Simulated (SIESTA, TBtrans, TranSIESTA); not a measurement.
# Green-function transport: Re chain with one bond drawn out by 0.3 Å, first of a series, part 3 of 5

Aim: the trend of the conductance over a series that starts from Re chain with one bond drawn out by 0.3 Å. The current runs along the third cell vector; the first and last atoms are layers of the leads.

SIESTA 5.4.2, TranSIESTA 5.4.2 and TBtrans 5.4.2; LDA, numerical atomic orbitals (DZP), PseudoDojo norm-conserving files converted to PSML; Green functions with half-infinite leads (the session's first sound run).

So far, transmission at the Fermi level: step 4 (transmission at zero bias, case stretch 0.3 Å) 4.95. Also open channels of the lead: step 4 6.00.

## (6) Transmission and current under bias, case stretch 0.3 Å

This step: LDA, numerical atomic orbitals (DZP), PseudoDojo norm-conserving files converted to PSML; open system by non-equilibrium Green functions (TBtrans 5.4.2).

The transmission is formed anew from the Hamiltonian under bias, and the current is its integral weighted by the difference of the leads' Fermi functions.

The input, TBT.fdf:

```
TS.Voltage 0.5 eV
%block TBT.k
  1 0 0 0.0
  0 1 0 0.0
  0 0 1 0.0
%endblock TBT.k
%block TBT.Contour.line
  from -2.0125 eV to 2.0125 eV
  delta 0.025 eV
  method mid-rule
%endblock TBT.Contour.line
TBT.T.Bulk true
TBT.DOS.Gf true
TBT.T.Eig 3
TBT.Elecs.Eta 0.0001 eV
TBT.DOS.A true
TBT.Current.Orb true
%include DEV.fdf
```

Command:

```
> OMP_NUM_THREADS=1 mpirun -n 4 tbtrans TBT.fdf > s0.tbt0.5.out
```

Output:

```text
[set-up: chosen lines alone; mixer, timer, moment and ruler lines and repeats of a warning are left out throughout]
                           *  WELCOME TO TBtrans  *
reinit: Reading from file TBT.fdf
reinit: System Label: DEV
tbt: Number of transport k-points = 1
tbt: Electronic temperature (reference)             =  300.0000 K
tbt: Voltage                                        =    0.5000 Volts
tbt:           >> Electrodes <<
tbt: >> Left
tbt:   Chemical shift                               =    0.250000 eV
tbt:   Electronic temperature                       =  300.000000 K
tbt:   Electrode self-energy imaginary Eta          =  0.1000E-03 eV
tbt: >> Right
tbt:   Chemical shift                               =   -0.250000 eV
tbt:   Electronic temperature                       =  300.000000 K
tbt:   Electrode self-energy imaginary Eta          =  0.1000E-03 eV
ts:              >> TBtrans contour <<
 Left principal cell is perfect!
 Right principal cell is perfect!
Region (4): [A]-device
  [ 5 -- 8 ]
  [ 1 -- 4 ]
  [ 5 -- 6 ]
  [ 9 -- 12 ]
  [ 7 -- 8 ]
Region (3): [TRI] device region
tbt: [memory] sum of electrode and sparse: 1.015 MB
tbt: Estimated file size of DEV.TBT.nc: 3.271 MB
[...]
Currents (ensure entire Fermi function window):
Left -> Right, V [V] / I [A]: 0.500000     V / 0.923691E-04 A
Left -> Right, V [V] / P [W]: 0.500000     V / -.227662E-04 W
```

Run time: 2.4 s. Hardware: 4 MPI ranks of Arm Neoverse V2, shared host; peak memory 0.19 GiB.

Numbers from this step:

```
transmission at the Fermi level : 4.762
current                         : 1.85e-4 A, both spins
```

One spin; bias 0.5 V. Transmission against energy, zero at the mean Fermi level:

energy (eV), transmission and a bar from the least value:
```
   -2.000       2.80 
   -1.900       2.85 #
   -1.800       2.91 ##
   -1.700       2.97 ##
   -1.600       3.02 ###
   -1.500       3.07 ####
   -1.400       3.12 ####
   -1.300       3.16 #####
   -1.200       3.20 #####
   -1.100       3.24 ######
   -1.000       3.27 ######
   -0.900       3.31 #######
   -0.800       4.35 ###################
   -0.700       4.32 ###################
   -0.600       4.39 ####################
   -0.500       4.45 #####################
   -0.400       4.51 ######################
   -0.300       4.57 ######################
   -0.200       4.63 #######################
   -0.100       4.69 ########################
    0.000       4.76 #########################
    0.100       4.84 ##########################
    0.200       4.92 ###########################
    0.300       4.98 ###########################
    0.400       5.02 ############################
    0.500       5.01 ############################
    0.600       4.98 ###########################
    0.700       5.03 ############################
    0.750       5.20 ##############################
    0.800       3.54 #########
    0.900       3.53 #########
    1.000       3.53 #########
    1.100       3.52 #########
    1.200       3.50 #########
    1.300       3.48 #########
    1.400       3.45 ########
    1.500       3.37 #######
    1.600       2.81 
    1.700       2.78 
    1.800       2.78 
    1.900       2.78 
    2.000       2.77
```

The current is 185 μA for both spins, so I/V is 4.77 G0. TBtrans prints one spin, half of that. By hand: Landauer's sum over the window from -0.25 to 0.25 eV: T at five even points is 4.60, 4.67, 4.76, 4.86, 4.96, Simpson's rule gives a mean of 4.77, and I ≈ 77.48 µS × 4.77 × 0.5 V = 185 μA, with sharp Fermi edges.

## (7) Self-consistent junction, 0 V, case stretch 0.7 Å

This step: LDA, numerical atomic orbitals (DZP), PseudoDojo norm-conserving files converted to PSML; open system by non-equilibrium Green functions (TranSIESTA 5.4.2).

Changed here: stretch 0.7 Å.

The input, DEV.fdf:

```
SystemLabel DEV
NumberOfAtoms 12
NumberOfSpecies 1
%block ChemicalSpeciesLabel
  1 75 Re
%endblock ChemicalSpeciesLabel
LatticeConstant 1.0 Ang
%block LatticeVectors
  9.000000 0.000000 0.000000
  0.000000 9.000000 0.000000
  0.000000 0.000000 27.700000
%endblock LatticeVectors
AtomicCoordinatesFormat Ang
%block AtomicCoordinatesAndAtomicSpecies
  4.500000 4.500000 1.125000 1
  4.500000 4.500000 3.375000 1
  4.500000 4.500000 5.625000 1
  4.500000 4.500000 7.875000 1
  4.500000 4.500000 10.125000 1
  4.500000 4.500000 12.375000 1
  4.500000 4.500000 15.325000 1
  4.500000 4.500000 17.575000 1
  4.500000 4.500000 19.825000 1
  4.500000 4.500000 22.075000 1
  4.500000 4.500000 24.325000 1
  4.500000 4.500000 26.575000 1
%endblock AtomicCoordinatesAndAtomicSpecies
XC.Functional LDA
XC.Authors PW92
PAO.BasisSize DZP
PAO.EnergyShift 0.01 Ry
PAO.SplitNorm 0.15
Mesh.Cutoff 300 Ry
ElectronicTemperature 300 K
Spin non-polarized
MaxSCFIterations 200
SCF.MustConverge true
SCF.DM.Tolerance 0.002
SCF.H.Tolerance 0.03 eV
TS.SCF.DM.Tolerance 0.0001
TS.SCF.H.Tolerance 2.205e-04 Ry
SCF.Mixer.Method Pulay
SCF.Mixer.Weight 0.1
SCF.Mixer.History 10
WriteMullikenPop 1
%block kgrid.MonkhorstPack
  1 0 0 0.0
  0 1 0 0.0
  0 0 6 0.0
%endblock kgrid.MonkhorstPack
%block TS.Elecs
  Left
  Right
%endblock TS.Elecs
%block TS.Elec.Left
  HS ELEC.TSHS
  DM-init bulk
  chemical-potential Left
  semi-inf-direction -A3
  electrode-position 1
  bulk true
  Eta 0.0001 eV
  Out-of-core true
  tbt.Out-of-core false
%endblock TS.Elec.Left
%block TS.Elec.Right
  HS ELEC.TSHS
  DM-init bulk
  chemical-potential Right
  semi-inf-direction +A3
  electrode-position end -1
  bulk true
  Eta 0.0001 eV
  Out-of-core true
  tbt.Out-of-core false
%endblock TS.Elec.Right
%block TS.ChemPots
  Left
  Right
%endblock TS.ChemPots
%block TS.ChemPot.Left
  mu V/2
  contour.eq
    begin
      C-Left
      T-Left
    end
%endblock TS.ChemPot.Left
%block TS.Contour.C-Left
  part circle
  from -110.0 eV + V/2 to -10 kT + V/2
  points 40
  method g-legendre
%endblock TS.Contour.C-Left
%block TS.Contour.T-Left
  part tail
  from prev to inf
  points 10
  method g-fermi
%endblock TS.Contour.T-Left
%block TS.ChemPot.Right
  mu -V/2
  contour.eq
    begin
      C-Right
      T-Right
    end
%endblock TS.ChemPot.Right
%block TS.Contour.C-Right
  part circle
  from -110.0 eV - V/2 to -10 kT - V/2
  points 40
  method g-legendre
%endblock TS.Contour.C-Right
%block TS.Contour.T-Right
  part tail
  from prev to inf
  points 10
  method g-fermi
%endblock TS.Contour.T-Right
TS.Elecs.Neglect.Principal true
TS.Contours.Eq.Pole 2.5 eV
%block TS.Contours.nEq
  neq
%endblock TS.Contours.nEq
%block TS.Contour.nEq.neq
  part line
  from -|V|/2 - 5 kT to |V|/2 + 5 kT
  delta 0.02 eV
  method mid-rule
%endblock TS.Contour.nEq.neq
SaveElectrostaticPotential true
DM.UseSaveDM true
SolutionMethod transiesta
TS.Voltage 0 eV
TS.SCF.dQ.Converge false
TS.Contours.nEq.Eta 0.005 eV
```

Command:

```
> OMP_NUM_THREADS=1 mpirun -n 4 siesta DEV.fdf > s1.scf0.out
```

Output:

```text
[...]
initatomlists: Number of atoms, orbitals, and projectors:     12   228   384
siesta: k-grid: Number of k-points = 4
ts: Voltage                                         =    0.0000 Volts
Attempting to read DM, EDM from TSDE file... Failed...
Attempting to read DM from file... Failed...
InitMesh: MESH = 96 x 96 x 300 = 2764800
[...]
iscf     Eharris(eV)        E_KS(eV)     FreeEng(eV)     dDmax    Ef(eV) dHmax(eV)
[...]
ts-scf:   10   -34270.526604   -34270.411006   -34270.411006  0.000832 -4.139921  0.022434
[...]
ts-q:    58.711    58.669     1.311    58.669     1.311  0.233E-02
ts-scf:   13   -34270.360641   -34270.358042   -34270.358042  0.000020 -4.139921  0.000479
[...]
SCF Convergence by DM+H criterion
max |DM_out - DM_in|         :     0.0000203720
max |H_out - H_in|      (eV) :     0.0004791053
     Q(TS) - Q(dev)          :     0.0023297665
SCF cycle converged after 13 iterations
Total charge                  [Q]  :    180.00233
Excess charge                [dQ]  :  2.32977E-03
siesta:         Total =  -28271.677734
siesta:         Fermi =      -4.139921
dhscf: Vacuum level (max, mean) =    0.045520    0.015538 eV
Job completed
```

Wall time 11 s (4 MPI ranks); peak memory 1 GiB.

Numbers from this step:

```yaml
excess_charge_of_the_open_region: 0.00233 e
```

The open region is not held to a fixed charge; it ends 0.0023 electron over neutrality, which is small. The largest force on an atom between the electrode layers and over 3 Å from them is 2.3 eV/Å, so this geometry lies well off its minimum at this level.

## (8) Transmission at zero bias, case stretch 0.7 Å

This step: LDA, numerical atomic orbitals (DZP), PseudoDojo norm-conserving files converted to PSML; open system by non-equilibrium Green functions (TBtrans 5.4.2).

TBT.fdf: that of step 6 with these lines changed.

```diff
@@ -1,2 +1,2 @@
-TS.Voltage 0.5 eV
+TS.Voltage 0 eV
 %block TBT.k
```

Command:

```
> OMP_NUM_THREADS=1 mpirun -n 4 tbtrans TBT.fdf > s1.tbt0.out
```

Output:

```text
[set-up: chosen lines alone; mixer, timer, moment and ruler lines and repeats of a warning are left out throughout]
                           *  WELCOME TO TBtrans  *
reinit: Reading from file TBT.fdf
reinit: System Label: DEV
tbt: Number of transport k-points = 1
tbt: Electronic temperature (reference)             =  300.0000 K
tbt: No applied bias
tbt:           >> Electrodes <<
tbt: >> Left
tbt:   Chemical shift                               =    0.000000 eV
tbt:   Electronic temperature                       =  300.000000 K
[...]
tbt:   Chemical shift                               =    0.000000 eV
tbt:   Electronic temperature                       =  300.000000 K
tbt:   Electrode self-energy imaginary Eta          =  0.1000E-03 eV
ts:              >> TBtrans contour <<
 Left principal cell is perfect!
 Right principal cell is perfect!
Region (4): [A]-device
  [ 5 -- 8 ]
  [ 1 -- 4 ]
  [ 5 -- 6 ]
  [ 9 -- 12 ]
  [ 7 -- 8 ]
Region (3): [TRI] device region
tbt: [memory] sum of electrode and sparse: 1.004 MB
tbt: Estimated file size of DEV.TBT.nc: 3.129 MB
[...]
Currents (ensure entire Fermi function window):
Left -> Right, V [V] / I [A]:  0.00000     V /  0.00000     A
Left -> Right, V [V] / P [W]:  0.00000     V /  0.00000     W
```

Wall time 2.4 s (4 MPI ranks); peak memory 0.2 GiB.

The conductance is 2.59 G0, 0.52 times that of the case stretch 0.3 Å. The largest eigenchannels at the Fermi level pass 1.00, 0.46 and 0.46; of T(E_F) = 2.59, 0.68 runs in channels that were not listed.

## (9) Self-consistent junction under bias, case stretch 0.7 Å, bias 0.5 V

This step: LDA, numerical atomic orbitals (DZP), PseudoDojo norm-conserving files converted to PSML; open system by non-equilibrium Green functions (TranSIESTA 5.4.2).

At this level the bias starts from its own zero-bias density: 0.5 V.

DEV.fdf: that of step 7 with these lines changed.

```diff
@@ -35,3 +35,3 @@
 Spin non-polarized
-MaxSCFIterations 200
+MaxSCFIterations 120
 SCF.MustConverge true
@@ -40,6 +40,6 @@
 TS.SCF.DM.Tolerance 0.0001
-TS.SCF.H.Tolerance 2.205e-04 Ry
+TS.SCF.H.Tolerance 3.675e-04 Ry
 SCF.Mixer.Method Pulay
 SCF.Mixer.Weight 0.1
-SCF.Mixer.History 10
+SCF.Mixer.History 4
 WriteMullikenPop 1
@@ -134,3 +134,3 @@
 SolutionMethod transiesta
-TS.Voltage 0 eV
+TS.Voltage 0.5 eV
 TS.SCF.dQ.Converge false
```

Command:

```
> OMP_NUM_THREADS=1 mpirun -n 4 siesta DEV.fdf > s1.scf0.5.out
```

Output:

```text
[...]
initatomlists: Number of atoms, orbitals, and projectors:     12   228   384
siesta: k-grid: Number of k-points = 4
ts: Voltage                                         =    0.5000 Volts
Attempting to read DM, EDM from TSDE file... Succeeded...
InitMesh: MESH = 96 x 96 x 300 = 2764800
[...]
iscf     Eharris(eV)        E_KS(eV)     FreeEng(eV)     dDmax    Ef(eV) dHmax(eV)
[...]
ts-scf:   26   -34270.279981   -34270.272672   -34270.272672  0.000158 -4.139921  0.006114
ts-q:    58.716    58.669     1.313    58.669     1.304  0.186E-02
[...]
ts-q:    58.716    58.669     1.313    58.669     1.304  0.177E-02
ts-scf:   29   -34270.269831   -34270.270086   -34270.270086  0.000041 -4.139921  0.003238
[...]
SCF Convergence by DM+H criterion
max |DM_out - DM_in|         :     0.0000413511
max |H_out - H_in|      (eV) :     0.0032377556
     Q(TS) - Q(dev)          :     0.0017672462
SCF cycle converged after 29 iterations
Total charge                  [Q]  :    180.00177
Excess charge                [dQ]  :  1.76725E-03
siesta:         Total =  -28271.589778
siesta:         Fermi =      -4.139921
dhscf: Vacuum level (max, mean) =    0.290657    0.015168 eV
Job completed
```

Run time: 13 s. Hardware: 4 MPI ranks; peak memory 1 GiB.

The open region is not held to a fixed charge; it ends 0.0018 electron over neutrality, which is small. Over a third of the bias falls in the electrode layers or within 2 Å of them; a longer scattering region was not tried.

## (10) Transmission and current under bias, case stretch 0.7 Å, bias 0.5 V

This step: LDA, numerical atomic orbitals (DZP), PseudoDojo norm-conserving files converted to PSML; open system by non-equilibrium Green functions (TBtrans 5.4.2).

TBT.fdf: that of step 8 with these lines changed.

```diff
@@ -1,2 +1,2 @@
-TS.Voltage 0 eV
+TS.Voltage 0.5 eV
 %block TBT.k
```

Command:

```
> OMP_NUM_THREADS=1 mpirun -n 4 tbtrans TBT.fdf > s1.tbt0.5.out
```

Output:

```text
[set-up: chosen lines alone; mixer, timer, moment and ruler lines and repeats of a warning are left out throughout]
                           *  WELCOME TO TBtrans  *
reinit: Reading from file TBT.fdf
reinit: System Label: DEV
tbt: Number of transport k-points = 1
tbt: Electronic temperature (reference)             =  300.0000 K
tbt: Voltage                                        =    0.5000 Volts
tbt:           >> Electrodes <<
tbt: >> Left
tbt:   Chemical shift                               =    0.250000 eV
tbt:   Electronic temperature                       =  300.000000 K
[...]
tbt:   Chemical shift                               =   -0.250000 eV
tbt:   Electronic temperature                       =  300.000000 K
tbt:   Electrode self-energy imaginary Eta          =  0.1000E-03 eV
ts:              >> TBtrans contour <<
 Left principal cell is perfect!
 Right principal cell is perfect!
Region (4): [A]-device
  [ 5 -- 8 ]
  [ 1 -- 4 ]
  [ 5 -- 6 ]
  [ 9 -- 12 ]
  [ 7 -- 8 ]
Region (3): [TRI] device region
tbt: [memory] sum of electrode and sparse: 1.004 MB
tbt: Estimated file size of DEV.TBT.nc: 3.129 MB
[...]
Currents (ensure entire Fermi function window):
Left -> Right, V [V] / I [A]: 0.500000     V / 0.484627E-04 A
Left -> Right, V [V] / P [W]: 0.500000     V / -.118870E-04 W
```

Elapsed: 2.4 s, on 4 MPI ranks; peak memory 0.2 GiB.

The current is 96.9 μA for both spins, so I/V is 2.50 G0. TBtrans prints one spin, half of that. By hand: Landauer's sum over the window from -0.25 to 0.25 eV: T at five even points is 2.36, 2.44, 2.51, 2.57, 2.61, Simpson's rule gives a mean of 2.50, and I ≈ 77.48 µS × 2.50 × 0.5 V = 97.0 μA, with sharp Fermi edges.

## (11) Transmission at zero bias, case stretch 1.2 Å

Changed here: stretch 1.2 Å. The self-consistent run for this step, of the same form as before, is left out; it ended after 29 cycles with 0.0043 electron out of balance.

TBT.fdf: that of step 10 with these lines changed.

```diff
@@ -1,2 +1,2 @@
-TS.Voltage 0.5 eV
+TS.Voltage 0 eV
 %block TBT.k
```

Command:

```
> OMP_NUM_THREADS=1 mpirun -n 4 tbtrans TBT.fdf > s2.tbt0.out
```

Output:

```text
[set-up: chosen lines alone; mixer, timer, moment and ruler lines and repeats of a warning are left out throughout]
                           *  WELCOME TO TBtrans  *
reinit: Reading from file TBT.fdf
reinit: System Label: DEV
tbt: Number of transport k-points = 1
tbt: Electronic temperature (reference)             =  300.0000 K
tbt: No applied bias
tbt:           >> Electrodes <<
tbt: >> Left
tbt:   Chemical shift                               =    0.000000 eV
tbt:   Electronic temperature                       =  300.000000 K
[...]
tbt:   Chemical shift                               =    0.000000 eV
tbt:   Electronic temperature                       =  300.000000 K
tbt:   Electrode self-energy imaginary Eta          =  0.1000E-03 eV
ts:              >> TBtrans contour <<
 Left principal cell is perfect!
 Right principal cell is perfect!
Region (4): [A]-device
  [ 5 -- 8 ]
  [ 1 -- 4 ]
  [ 5 -- 6 ]
  [ 9 -- 12 ]
  [ 7 -- 8 ]
Region (3): [TRI] device region
tbt: [memory] sum of electrode and sparse: 0.983 MB
tbt: Estimated file size of DEV.TBT.nc: 2.863 MB
[...]
Currents (ensure entire Fermi function window):
Left -> Right, V [V] / I [A]:  0.00000     V /  0.00000     A
Left -> Right, V [V] / P [W]:  0.00000     V /  0.00000     W
```

Wall time 2.4 s (4 MPI ranks); peak memory 0.2 GiB.

The conductance is 1.21 G0, 0.24 times that of the case stretch 0.3 Å. The largest eigenchannels at the Fermi level pass 0.91, 0.11 and 0.11; of T(E_F) = 1.21, 0.082 runs in channels that were not listed.

## (12) The open system under bias, case stretch 1.2 Å, bias 0.5 V

This step: LDA, numerical atomic orbitals (DZP), PseudoDojo norm-conserving files converted to PSML; open system by non-equilibrium Green functions (TranSIESTA 5.4.2).

At this level the bias starts from its own zero-bias density: 0.5 V.

DEV.fdf: that of step 9 with these lines changed.

```diff
@@ -10,3 +10,3 @@
   0.000000 9.000000 0.000000
-  0.000000 0.000000 27.700000
+  0.000000 0.000000 28.200000
 %endblock LatticeVectors
@@ -20,8 +20,8 @@
   4.500000 4.500000 12.375000 1
-  4.500000 4.500000 15.325000 1
-  4.500000 4.500000 17.575000 1
-  4.500000 4.500000 19.825000 1
-  4.500000 4.500000 22.075000 1
-  4.500000 4.500000 24.325000 1
-  4.500000 4.500000 26.575000 1
+  4.500000 4.500000 15.825000 1
+  4.500000 4.500000 18.075000 1
+  4.500000 4.500000 20.325000 1
+  4.500000 4.500000 22.575000 1
+  4.500000 4.500000 24.825000 1
+  4.500000 4.500000 27.075000 1
 %endblock AtomicCoordinatesAndAtomicSpecies
```

Command:

```
> OMP_NUM_THREADS=1 mpirun -n 4 siesta DEV.fdf > s2.scf0.5.out
```

Output:

```text
[...]
initatomlists: Number of atoms, orbitals, and projectors:     12   228   384
siesta: k-grid: Number of k-points = 4
ts: Voltage                                         =    0.5000 Volts
Attempting to read DM, EDM from TSDE file... Succeeded...
InitMesh: MESH = 96 x 96 x 300 = 2764800
[...]
iscf     Eharris(eV)        E_KS(eV)     FreeEng(eV)     dDmax    Ef(eV) dHmax(eV)
[...]
ts-scf:   39   -34269.688062   -34269.689128   -34269.689128  0.000372 -4.159630  0.003331
ts-q:    58.716    58.669     1.309    58.669     1.301 -0.472E-02
[...]
ts-q:    58.716    58.669     1.309    58.669     1.301 -0.489E-02
ts-scf:   42   -34269.692308   -34269.691848   -34269.691848  0.000084 -4.159630  0.002795
[...]
SCF Convergence by DM+H criterion
max |DM_out - DM_in|         :     0.0000842270
max |H_out - H_in|      (eV) :     0.0027947852
     Q(TS) - Q(dev)          :    -0.0048889058
SCF cycle converged after 42 iterations
Total charge                  [Q]  :    179.99511
Excess charge                [dQ]  : -4.88891E-03
siesta:         Total =  -28271.011540
siesta:         Fermi =      -4.159630
dhscf: Vacuum level (max, mean) =    0.290666   -0.015973 eV
Job completed
```

Run time: 17 s. Hardware: 4 MPI ranks; peak memory 0.93 GiB.

The open region is not held to a fixed charge; it ends 0.0049 electron under neutrality, which is small.

(Continued in part 4 of 5.)

[Logs are printed without paths, hosts, clocks, repeated set-up lines and the standing remarks that a program may print on its own settings, such as how far it seeks lower states.]

[Hosts, paths, dates, database ids (printed as entryN), source tags and the programs' standing remarks are cut or masked in the printed files.]

[The hand estimate by Mott's formula is printed only where it lies within 25 % of the full integral.]
